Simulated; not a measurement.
Consider Ru(0001).

The cell holds 7 atoms: 7 Ru. Cell: a = 2.700 Å, b = 2.700 Å, c = 30.830 Å, α = 90.0°, β = 90.0°, γ = 60.0°. Vacuum lies along c.

```xyz
7
Lattice="2.7000 0.0000 0.0000 1.3500 2.3383 0.0000 0.0000 0.0000 30.8304" Properties=species:S:1:pos:R:3
Ru    0.0000    0.0000    9.0000
Ru    2.7000    1.5588   11.1384
Ru    0.0000    0.0000   13.2768
Ru    2.7000    1.5588   15.4152
Ru    0.0000    0.0000   17.5536
Ru    2.7000    1.5588   19.6920
Ru    0.0000    0.0000   21.8304
```

Computed with an electronic-structure code: plane-wave DFT, PBE, built-in PAW. Settings: metal Ru, face 0001, setting PBE, built-in PAW (420 eV).

Running mean over 2.138 Å of the planar mean; the ramp of the sawtooth is left out.

Question: Predict the electron's electrostatic potential energy less the Fermi level against z.

In the vacuum the potential turns flat, and its height over the Fermi level, 5.07 eV, is the work function of the face beside that plateau.

The electron's electrostatic potential energy less the Fermi level by z:

```
z (Å)  electron's electrostatic potential energy less the Fermi level (eV)
    4                                                                 5.07
    5                                                                 5.06
    6                                                                 4.98
    7                                                                 3.95
    8                                                                -6.28
    9                                                                -14.3
   10                                                                -14.7
   11                                                                -14.8
   12                                                                -14.9
   13                                                                -14.8
   14                                                                -14.8
   15                                                                -14.8
   16                                                                -14.8
   17                                                                -14.8
   18                                                                -14.8
   19                                                                -14.9
   20                                                                -14.8
   21                                                                -14.6
   22                                                                -14.0
   23                                                                -3.67
   24                                                                 4.34
   25                                                                 5.01
   26                                                                 5.06
   27                                                                 5.07
```

Measured cost of this study's runs, whether or not they are used above (Ru, 7 atoms, k-mesh 17×17×1), all on 4 threads of Arm Neoverse N1, shared host:

| run | level | cutoff | wall time |
| --- | --- | --- | --- |
| SCF | PBE | 420 eV | 37 s |
| SCF | LDA | 420 eV | 36 s |
| SCF | PBEsol | 420 eV | 37 s |
| SCF | RPBE | 420 eV | 36 s |
| SCF | r2SCAN | 500 eV | 73 s |
| SCF | PBE | 1800 eV | 5.1 min |
| SCF | PBE | 1142.9 eV | 2.8 min |
| SCF | LDA | 1197.3 eV | 2.6 min |
| relaxation of atoms | PBE | 420 eV | 100 s |
| SCF | PBE, spin-orbit | 420 eV | 4.8 min |

[Logs are printed without paths, hosts, clocks, repeated set-up lines and the standing remarks that a program may print on its own settings, such as how far it seeks lower states.]

[Hosts, paths, dates, database ids (printed as entryN), source tags and the programs' standing remarks are cut or masked in the printed files.]

[Maps of the electrostatic potential energy from the program leave out the sawtooth potential of an applied field or a dipole correction, so their vacuum need not be flat; planar profiles and work functions include it.]
